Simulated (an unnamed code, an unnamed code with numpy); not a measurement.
# Carriers in InGa3As4 (ordered alloy, x = 0.75, cubic ordering, run in its primitive cell, cell built by hand), part 2 of 2

How do electrons and holes move in InGa3As4 (ordered alloy, x = 0.75, cubic ordering, run in its primitive cell, cell built by hand)? Find the band edges, their curvature and the transport coefficients against doping.

unnamed code; DFT r2SCAN, scalar-relativistic, plane waves, PAW; PAW set soft_1.

So far, gap on the ground-state mesh (eV): step 2 (a first look on a coarse mesh) 0.692; step 3 (relaxing cell and atoms) 0.562; step 4 (relaxing cell and atoms, k-mesh 6×6×6, smearing width 0.02 eV) 0.562. The relaxed cell has a = 5.779 Å (conventional setting).

The structure was built from a prototype and need not be the compound's stable phase.

## Step 5: Tighter thresholds

The runs that follow take small differences, which need a base closer to rest than an ordinary relaxation gives.

The input, input.yaml:

```yaml
crystal:
  lattice:
    - [5.7794009857, 0.0, 0.0]
    - [0.0, 5.7794009857, 0.0]
    - [0.0, 0.0, 5.7794009857]
  atoms:
    - { symbol: Ga, position: [0.0, 0.0, 0.5] }
    - { symbol: Ga, position: [0.0, 0.5, 0.0] }
    - { symbol: Ga, position: [0.5, 0.0, 0.0] }
    - { symbol: In, position: [0.5, 0.5, 0.5] }
    - { symbol: As, position: [0.2404828459, 0.2404828459, 0.7595171541] }
    - { symbol: As, position: [0.2404828459, 0.7595171541, 0.2404828459] }
    - { symbol: As, position: [0.7595171541, 0.2404828459, 0.2404828459] }
    - { symbol: As, position: [0.7595171541, 0.7595171541, 0.7595171541] }
kpoints:
  mp_grid: { grid: [6, 6, 6] }
hamiltonian:
  xc: r2scan
  pseudopotentials: { kind: paw, paw: { folder: soft_1 } }
scf:
  occupations: { method: fixed }
output:
  forces: true
  stress: true
  eigenvalues: true
relax:
  adjacent_minimum: "off"
  f_tol: 0.001
  max_steps: 60
  cell: { stress_tol: 0.01 }
```

Run with:

```sh
> dft run input.yaml --threads 4 --pin off --max-ram 16384MiB --backend cpu --events-out ev --progress --plain --runs-dir out
```

Numbers of over 12 decimals in the logs are rounded to 6 here.

The log of the run:

```text
[...]
Crystal: 8 atoms, lattice volume = 193.041 Å³
Basis set: ecut = 500 eV, 4945 PW (Γ), exchange–correlation on 180×180×180 points (64 copies of the dense FFT grid, shifted against one another)
Bands: 68, of which v1, the nominal top of the filled ones, is band 56 counted from 1 (55 counted from 0)
Symmetry: 24 space group operations
[...]
- [5.778339, 0, 0]
    - [0, 5.778339, 0]
    - [0, 0, 5.778339]
  atoms:
    - { symbol: Ga, position: [0, 0, 0.5] }
    - { symbol: Ga, position: [0, 0.5, 0] }
    - { symbol: Ga, position: [0.5, 0, 0] }
    - { symbol: In, position: [0.5, 0.5, 0.5] }
    - { symbol: As, position: [0.240452, 0.240452, 0.759548] }
    - { symbol: As, position: [0.240452, 0.759548, 0.240452] }
    - { symbol: As, position: [0.759548, 0.240452, 0.240452] }
    - { symbol: As, position: [0.759548, 0.759548, 0.759548] }
[key lines of the parts left out:]
SCF converged after 5 iterations
Free energy (F): -36444.403572 eV
Fermi energy:    7.467438 eV
P = ⅓ Tr σ = -0.0005 GPa (-0.005 kbar)
```

Elapsed: 48 s, on 4 threads of Arm Neoverse V1, shared host; peak memory 1.1 GiB; 3.1 min of CPU time.

Little changed from the start: no atom moved by 0.005 Å and no cell edge by 0.1 %.

Numbers from this step:

* free energy: -36444.4036 eV
* pressure: -4.86e-4 GPa
* volume per atom: 24.12 Å³/atom
* gap on the ground-state mesh: 0.5660 eV
* direct gap on the ground-state mesh: 0.5660 eV

## Step 6: Bands over the whole zone

Transport needs the bands over the whole zone. They are solved at fixed density on 8×8×8 points, with empty bands.

The input, input.yaml:

```yaml
crystal:
  lattice:
    - [5.7783389017, 0.0, 0.0]
    - [0.0, 5.7783389017, 0.0]
    - [0.0, 0.0, 5.7783389017]
  atoms:
    - { symbol: Ga, position: [0.0, 0.0, 0.5] }
    - { symbol: Ga, position: [0.0, 0.5, 0.0] }
    - { symbol: Ga, position: [0.5, 0.0, 0.0] }
    - { symbol: In, position: [0.5, 0.5, 0.5] }
    - { symbol: As, position: [0.2404516391, 0.2404516391, 0.7595483609] }
    - { symbol: As, position: [0.2404516391, 0.7595483609, 0.2404516391] }
    - { symbol: As, position: [0.7595483609, 0.2404516391, 0.2404516391] }
    - { symbol: As, position: [0.7595483609, 0.7595483609, 0.7595483609] }
kpoints:
  mp_grid: { grid: [6, 6, 6] }
  band_path:
    path:
      - [[0.0, 0.0, 0.0], [0.0, 0.5, 0.0], [0.5, 0.5, 0.0], [0.0, 0.0, 0.0], [0.5, 0.5, 0.5], [0.0, 0.5, 0.0]]
      - [[0.5, 0.5, 0.5], [0.5, 0.5, 0.0]]
    npoints: 8
hamiltonian:
  xc: r2scan
  pseudopotentials: { kind: paw, paw: { folder: soft_1 } }
scf:
  occupations: { method: gaussian, width: 0.01 }
  n_extra_bands: 14
output:
  eigenvalues: true
  boltztrap: { nscf_kmesh: [8, 8, 8] }
checkpoint:
  read: start.run
  write: ck
  compress: false
  write_wavefunctions: false
  write_every: 100000
```

The log of the run:

```text
[...]
Crystal: 8 atoms, lattice volume = 192.934 Å³
Basis set: ecut = 500 eV, 4945 PW (Γ), exchange–correlation on 180×180×180 points (64 copies of the dense FFT grid, shifted against one another)
Bands: 70, of which v1, the nominal top of the filled ones, is band 56 counted from 1 (55 counted from 0)
Symmetry: 24 space group operations
[...]
k-points: 20 of 216 (time reversal used)
[...]
SCF iter   3: F=-36444.403572 eV  HF=-36444.403572 eV  |F-HF|=4.37e-11  |Δ(HF+E_count)|=  8.73e-11  Δρ=1.90e-7  dr2=5.49e-11  dr2_τ=4.88e-12  ethr=1.00e-12  ⟨swp⟩=2.0  Hψ=3280  notcnv=0
SCF 1 converged in 3 iterations: F = -36444.403572 eV  dr2 = 5.49e-11
[...]
NSCF: frozen V_eff on 50 k-points
[...]
SCF converged after 3 iterations
Free energy (F): -36444.403572 eV
[...]
Internal energy: -36444.403572 eV  (E = F + TS)
E sigma→0 (E₀):  -36444.403572 eV
Fermi energy:    7.750515 eV
[...]
--- Band table (eV; the first three rows and the last of 20) ---
  k-point 0: bands = [... 52 lower, 4.8950, 7.4674, 7.4674, 7.4674, 8.0334, 9.2835, 9.2835, 9.2835, ... 10 higher]
  k-point 1: bands = [... 52 lower, 4.9666, 6.2944, 7.1777, 7.1777, 9.1030, 9.2568, 9.7572, 9.7572, ... 10 higher]
  k-point 2: bands = [... 52 lower, 5.2855, 5.2855, 6.5473, 6.5473, 9.4141, 9.9896, 10.6571, 10.7448, ... 10 higher]
  k-point 19: bands = [... 52 lower, 6.2501, 6.6223, 6.6223, 6.6223, 8.6107, 8.6107, 8.6107, 9.2131, ... 10 higher]
```

Run time: 47 s. Hardware: 4 threads; peak memory 1.2 GiB; 3.1 min of CPU time.

Electronic bands along the path, in eV, zero at the Fermi level of the run; v1 is the highest filled band, c1 the lowest empty one:

```csv
point,v4,v3,v2,v1,c1,c2,c3,c4
Γ,-2.86,-0.28,-0.28,-0.28,0.28,1.53,1.53,1.53
halfway,-2.65,-2.15,-0.87,-0.87,1.55,1.89,2.52,2.55
X,-2.09,-2.09,-1.71,-1.71,2.02,2.06,3.05,3.37
halfway,-2.56,-2.38,-1.50,-1.47,2.78,3.02,3.32,3.34
M,-1.81,-1.48,-1.29,-1.29,2.44,2.44,3.01,3.03
halfway,-2.60,-2.48,-1.51,-0.54,1.83,2.29,2.59,2.83
Γ,-2.86,-0.28,-0.28,-0.28,0.28,1.53,1.53,1.53
halfway,-2.25,-2.25,-0.90,-0.90,1.31,2.25,2.25,2.37
R,-1.50,-1.13,-1.13,-1.13,0.86,0.86,0.86,1.46
halfway,-1.97,-1.85,-1.77,-1.45,2.00,2.32,2.92,3.10
X,-2.09,-2.09,-1.71,-1.71,2.02,2.06,3.05,3.37
jump to R,-1.50,-1.13,-1.13,-1.13,0.86,0.86,0.86,1.46
halfway,-1.75,-1.48,-1.25,-1.25,1.85,1.85,2.04,2.50
M,-1.81,-1.48,-1.29,-1.29,2.44,2.44,3.01,3.03
```

On this path the gap is direct, 0.57 eV, with the valence top at Γ and the conduction bottom at Γ.

## Step 7: Effective masses

Central differences along 13 directions give the curvature at each extremum. Two step lengths are used, which the caption names.

input.yaml, the sections that differ from step 6:

```yaml
kpoints:
  mp_grid: { grid: [6, 6, 6] }
output:
  eigenvalues: true
  eigenstates:
    kpoints:
      - [0.0, 0.0, 0.0]
      - [0.00735721, 0.0, 0.0]
      - [0.0, 0.00735721, 0.0]
      - [0.0, 0.0, 0.00735721]
      - [0.005202333, 0.005202333, 0.0]
      - [0.005202333, -0.005202333, 0.0]
      - [0.005202333, 0.0, 0.005202333]
      - [0.005202333, 0.0, -0.005202333]
      [... 151 more points cut here ...]
# crystal, hamiltonian, scf, checkpoint: as in step 6
```

The log of the run:

```text
[...]
Crystal: 8 atoms, lattice volume = 192.934 Å³
Basis set: ecut = 500 eV, 4945 PW (Γ), exchange–correlation on 180×180×180 points (64 copies of the dense FFT grid, shifted against one another)
Bands: 70, of which v1, the nominal top of the filled ones, is band 56 counted from 1 (55 counted from 0)
Symmetry: 24 space group operations
[...]
k-points: 20 of 216 (time reversal used)
[...]
SCF iter   3: F=-36444.403572 eV  HF=-36444.403572 eV  |F-HF|=4.37e-11  |Δ(HF+E_count)|=  8.73e-11  Δρ=1.90e-7  dr2=5.49e-11  dr2_τ=4.88e-12  ethr=1.00e-12  ⟨swp⟩=2.0  Hψ=3280  notcnv=0
SCF 1 converged in 3 iterations: F = -36444.403572 eV  dr2 = 5.49e-11
[...]
SCF converged after 3 iterations
Free energy (F): -36444.403572 eV
[...]
Internal energy: -36444.403572 eV  (E = F + TS)
E sigma→0 (E₀):  -36444.403572 eV
Fermi energy:    7.750515 eV
[...]
--- Band table (eV; the first three rows and the last of 20) ---
  k-point 0: bands = [... 52 lower, 4.8950, 7.4674, 7.4674, 7.4674, 8.0334, 9.2835, 9.2835, 9.2835, ... 10 higher]
  k-point 1: bands = [... 52 lower, 4.9666, 6.2944, 7.1777, 7.1777, 9.1030, 9.2568, 9.7572, 9.7572, ... 10 higher]
  k-point 2: bands = [... 52 lower, 5.2855, 5.2855, 6.5473, 6.5473, 9.4141, 9.9896, 10.6571, 10.7448, ... 10 higher]
  k-point 19: bands = [... 52 lower, 6.2501, 6.6223, 6.6223, 6.6223, 8.6107, 8.6107, 8.6107, 9.2131, ... 10 higher]
```

It took 2 min on 4 threads; peak memory 1.9 GiB.

Numbers from this step:

```yaml
gap: 0.566 eV
least_direct_gap_at_the_extrema: 0.566 eV
```

Principal masses from central differences at 0.008 and 0.03 1/Å; none where several bands meet, where no mass tensor could be fitted or where the gap at the point is too small for a parabola. Band extrema:

```csv
band,point,k1,k2,k3,valleys in the zone,degeneracy,E - E_VBM (eV),direct gap there (eV),m1 (m_e),m2 (m_e),m3 (m_e),DOS mass of one valley (m_e),conductivity mass (m_e),non-parabolicity (1/eV)
conduction,Γ,0,0,0,1,1,0.566,0.566,0.0368,0.0368,0.0368,0.0368,0.0368,1.8
conduction,R,-0.5,-0.5,-0.5,1,3,1.143,1.988,-,-,-,-,-,-
valence,Γ,0,0,0,1,3,0,0.566,-,-,-,-,-,-
```

Cartesian directions of the cell. Directional masses, by row:

```csv
band,point,branch from the edge,offset from the edge (eV),m along 100 (m_e),m along 010 (m_e),m along 001 (m_e),m along 110 (m_e),m along 101 (m_e),m along 011 (m_e),m along 111 (m_e)
conduction,Γ,1,0,0.0368,0.0368,0.0368,0.0368,0.0368,0.0368,0.0368
conduction,R,1,0,0.164,0.164,0.164,0.293,0.293,0.293,0.426
conduction,R,2,0,0.164,0.164,0.164,0.164,0.164,0.164,0.122
conduction,R,3,0,0.152,0.152,0.152,0.108,0.108,0.108,0.122
valence,Γ,1,0,0.396,0.396,0.396,2.68,2.68,2.68,0.919
valence,Γ,2,0,0.396,0.396,0.396,0.396,0.396,0.396,0.919
valence,Γ,3,0,0.0358,0.0358,0.0358,0.0333,0.0333,0.0333,0.0325
```

Band alignment, in eV, zero at the valence-band maximum:

```csv
,energy (eV)
conduction Γ,0.57
conduction R,1.14
conduction R,1.14
conduction R,1.14
valence Γ,0.00
valence Γ,0.00
valence Γ,0.00
```

The refined gap is 0.566 eV, within a few meV of the value on the ground-state mesh. The valence top is threefold here, which spin–orbit coupling would split.

## Step 8: Boltzmann transport at constant relaxation time

The bands are interpolated by star functions and summed on a fine mesh. With rigid bands and one relaxation time τ, the Seebeck coefficient is free of τ and the conductivities scale with it.

This step: DFT r2SCAN, scalar-relativistic, plane waves, PAW; PAW set soft_1 (unnamed code with numpy post-processing).

Numbers from this step:

```yaml
hole_density_of_states_mass_at_300_k: 1.03 m_e, all valleys
electron_density_of_states_mass_at_300_k: 0.0599 m_e, all valleys; rough where light
gap_used: 0.566 eV
```

Rigid bands, constant relaxation time; rows that the mesh does not resolve are left out; x, y and z agree. Transport, by row:

```csv
T (K),"doping (cm^-3, + holes)",mu - E_VBM (eV),S x (uV/K),sigma/tau x (1/(Ω m s)),kappa_e/tau x (W/(m K s)),S² sigma/tau x (W/(m K² s)),"R_H, B along z (cm³/C)",Lorenz number (1e-8 V²/K²),conductivity mass (m_e),minority/majority carriers,mean S with tau ~ 1/DOS (uV/K)
300,-1.00e21,1.577,-26.6,1.11e20,8.05e14,7.82e10,-0.00562,2.43,0.255,8.30e-29,-7.1
300,-3.00e20,1.37,-48.8,4.06e19,2.87e14,9.66e10,-0.0187,2.35,0.208,8.40e-25,1.6
300,-1.00e20,1.221,-43.4,1.76e19,1.20e14,3.31e10,-0.0547,2.27,0.16,8.10e-22,7.8
300,1.00e17,0.1438,731,6.14e15,3.42e10,3.28e9,84.2,1.86,0.459,3.00e-7,644.7
300,1.00e18,0.0841,533,6.13e16,3.41e11,1.74e10,8.4,1.86,0.46,3.00e-9,447.7
300,3.00e18,0.0553,439.1,1.84e17,1.02e12,3.54e10,2.79,1.85,0.46,3.20e-10,355.7
300,1.00e19,0.0226,338,6.09e17,3.35e12,6.96e10,0.823,1.83,0.463,2.70e-11,261
300,3.00e19,-0.01,249,1.81e18,9.79e12,1.12e11,0.264,1.8,0.467,2.60e-12,188.4
300,1.00e20,-0.0551,154.5,6.02e18,3.28e13,1.44e11,0.073,1.82,0.468,1.40e-13,126.8
300,3.00e20,-0.1273,75.5,1.80e19,1.20e14,1.03e11,0.023,2.22,0.47,2.80e-15,48.8
300,1.00e21,-0.2718,51.9,5.60e19,4.21e14,1.51e11,0.0063,2.51,0.503,3.10e-18,18.2
600,-1.00e21,1.568,-51.4,1.09e20,1.52e15,2.88e11,-0.00557,2.32,0.259,6.20e-15,-13.2
600,-3.00e20,1.351,-84.9,3.92e19,6.07e14,2.82e11,-0.0197,2.58,0.216,1.40e-12,10.5
600,-1.00e20,1.194,-78.5,1.65e19,3.03e14,1.02e11,-0.061,3.07,0.171,8.60e-11,42.6
600,-3.00e19,0.9869,-52.8,7.35e18,1.19e14,2.05e10,-0.21,2.69,0.115,1.60e-8,14.2
600,1.00e17,0.3454,139.8,1.33e16,3.97e12,2.60e8,-77.4,49.8,-,0.13,-514.1
600,1.00e18,0.2336,603.5,6.06e16,1.53e12,2.21e10,6.58,4.21,0.466,0.0018,-10.1
600,3.00e18,0.1765,524.1,1.80e17,2.33e12,4.93e10,2.4,2.16,0.471,2.00e-4,363.4
600,1.00e19,0.1132,422.5,5.97e17,6.91e12,1.07e11,0.726,1.93,0.472,1.70e-5,355.8
600,3.00e19,0.0532,329.3,1.79e18,2.07e13,1.94e11,0.24,1.93,0.473,1.80e-6,273.9
600,1.00e20,-0.0202,229.7,5.94e18,7.18e13,3.13e11,0.0704,2.01,0.474,1.30e-7,179.8
600,3.00e20,-0.1087,149,1.76e19,2.37e14,3.90e11,0.0226,2.24,0.48,7.90e-9,96.4
600,1.00e21,-0.259,94.8,5.70e19,8.02e14,5.13e11,0.00632,2.34,0.494,1.30e-10,50
900,-3.00e20,1.323,-114.8,3.83e19,9.03e14,5.06e11,-0.0199,2.62,0.221,2.40e-8,24.2
900,-1.00e20,1.152,-116,1.61e19,4.88e14,2.16e11,-0.0632,3.37,0.175,6.50e-7,43
900,-3.00e19,0.9499,-97.6,6.97e18,1.96e14,6.64e10,-0.218,3.12,0.121,2.90e-5,4.1
900,-3.00e18,0.6213,-196.2,1.06e18,2.42e13,4.08e10,-2.1,2.54,0.0813,0.02,-145
900,-1.00e18,0.5304,-243.2,4.42e17,2.01e13,2.62e10,-5.1,5.06,-,0.16,-217.3
900,-1.00e17,0.4648,-207.8,2.31e17,2.92e13,9.99e9,-8.81,14,-,0.82,-278.2
900,1.00e17,0.449,-173.5,2.02e17,3.27e13,6.10e9,-9.45,17.9,-,0.82,-293.4
900,1.00e18,0.3889,92.3,1.53e17,4.24e13,1.30e9,-7.02,30.8,-,0.18,-346.6
900,3.00e18,0.3166,419.6,2.14e17,3.26e13,3.77e10,-0.0974,16.9,0.406,0.029,-364.7
900,1.00e19,0.2244,464,6.00e17,2.13e13,1.29e11,0.595,3.94,0.471,0.0027,-96.4
900,3.00e19,0.1369,386.5,1.77e18,3.61e13,2.64e11,0.225,2.27,0.479,2.90e-4,219.3
900,1.00e20,0.0347,288,5.86e18,1.11e14,4.86e11,0.0675,2.11,0.481,2.40e-5,216.1
900,3.00e20,-0.0749,203.5,1.74e19,3.40e14,7.23e11,0.022,2.16,0.485,1.90e-6,141
900,1.00e21,-0.2406,128.8,5.75e19,1.11e15,9.54e11,0.00626,2.14,0.49,6.80e-8,81.9
```

Mean of the diagonal. Table of Seebeck coefficient by p-type doping:

```csv
p-type doping (cm^-3),300 K (μV/K),600 K (μV/K),900 K (μV/K)
1.0e17,731,140,-174
1.0e18,533,604,92.3
3.0e18,439,524,420
1.0e19,338,422,464
3.0e19,249,329,386
1.0e20,154,230,288
3.0e20,75.5,149,204
1.0e21,51.9,94.8,129
```

The density of states has structure finer than the step of the table below, so its rows give means over 0.1 eV, whole bins alone (the curve runs from -1.5 to 2.06 eV). Peaks (eV: height): -1.40: 6.27, -0.98: 6.66.

Table of density of states by energy, zero at the valence-band maximum; means over each step:

energy (eV), density of states (states/eV/cell) and a bar:
```
     -1.4       5.42 ############################
     -1.3       4.69 ########################
     -1.2       4.10 #####################
     -1.1       3.77 ###################
     -1.0       5.82 ##############################
     -0.9       4.71 ########################
     -0.8       2.81 ##############
     -0.7       2.21 ###########
     -0.6       1.89 ##########
     -0.5       1.78 #########
     -0.4       1.80 #########
     -0.3       1.55 ########
     -0.2       0.87 ####
     -0.1       0.59 ###
      0.0       0.11 #
      0.1       0.00 
      0.2       0.00 
      0.3       0.00 
      0.4       0.00 
      0.5       0.00 
      0.6       0.00 
      0.7       0.01 
      0.8       0.01 
      0.9       0.02 
      1.0       0.02 
      1.1       0.05 
      1.2       0.11 #
      1.3       0.22 #
      1.4       0.54 ###
      1.5       0.70 ####
      1.6       0.86 ####
      1.7       1.19 ######
      1.8       1.52 ########
      1.9       1.97 ##########
      2.0       2.75 ##############
```

The hot, lightly doped rows show conduction by both carriers. Its onset is set by the gap, which a semilocal level does not get right.

Settings: bands on 8×8×8 points, 274 star functions (5 a point), sums on 55×55×55; no shift of the gap.

The thermal density-of-states mass of electrons, 0.060 mₑ, differs from 0.037 mₑ from the curvature and the valley count: the sum on the mesh is rough for so light a band.

## Step 9: Outcome

| Quantity | Value |
| --- | --- |
| gap | 0.566 eV, direct |
| valence-band maximum | Γ |
| conduction-band minimum | Γ |
| electron masses (mₑ) | 0.0368, 0.0368, 0.0368 |
| hole masses along [100], from the top branch down (mₑ) | 0.396, 0.396, 0.0358 |
| hole masses along [111], from the top branch down (mₑ) | 0.919, 0.919, 0.0325 |
| Seebeck coefficient at 300 K, p-type 1e19 cm⁻³ (x, y, z) | 338, 338, 338 µV/K |

In words: InGa3As4 (ordered alloy, x = 0.75, cubic ordering, run in its primitive cell, cell built by hand) has a direct gap of 0.57 eV at this level, from Γ to Γ, with conductivity masses of 0.037 mₑ (from the curvature) for electrons and 0.46 mₑ (thermal average) for holes. The conduction valley is nearly isotropic. It turns non-parabolic quickly (1.8 per eV), so the mass rises with filling. The valence top is 3-fold degenerate, so holes have several branches whose masses depend on direction. Spin–orbit coupling, left out here, would split a branch off, which lowers the hole density of states and the p-type Seebeck coefficient. At 1e20 cm⁻³ and 300 K the power factor over τ is larger for holes, by a factor of 4.4; equal relaxation times are assumed, which favours heavy bands. At low doping and high temperature, carriers excited across this gap cut the Seebeck coefficient and raise the Lorenz number. In a two-band k·p picture mₑ/m* = 1 + E_P/E_g, which gives a Kane energy of 15 eV: the mass scales with the gap, so a level that opens the gap makes the electrons heavier. Between 1e17 and 1e18 cm⁻³ the Seebeck coefficient of holes falls by 198 µV/K, the (k/e) ln 10 = 198 µV/K a decade of a non-degenerate gas. The Lorenz number goes from 1.86 there (1.86 for one parabolic band at constant τ) to 2.51 at 1e21 cm⁻³, near the degenerate limit of 2.44, in 1e-8 V²/K². Semilocal functionals usually give gaps that are too small, and light masses that are too light along with them. Spin–orbit coupling is left out, which can shift and split bands of the heavier elements. The PAW files were made for PBE, whichever functional acts on the valence electrons. One small ordered cell stands for the alloy; a random alloy has other splittings and another bowing.

[Launcher and loader lines and one remark on files are left out of these logs.]

[Logs are printed without paths, hosts, clocks, repeated set-up lines and the standing remarks that a program may print on its own settings, such as how far it seeks lower states.]

[Hosts, paths, dates, database ids (printed as entryN), source tags and the programs' standing remarks are cut or masked in the printed files.]
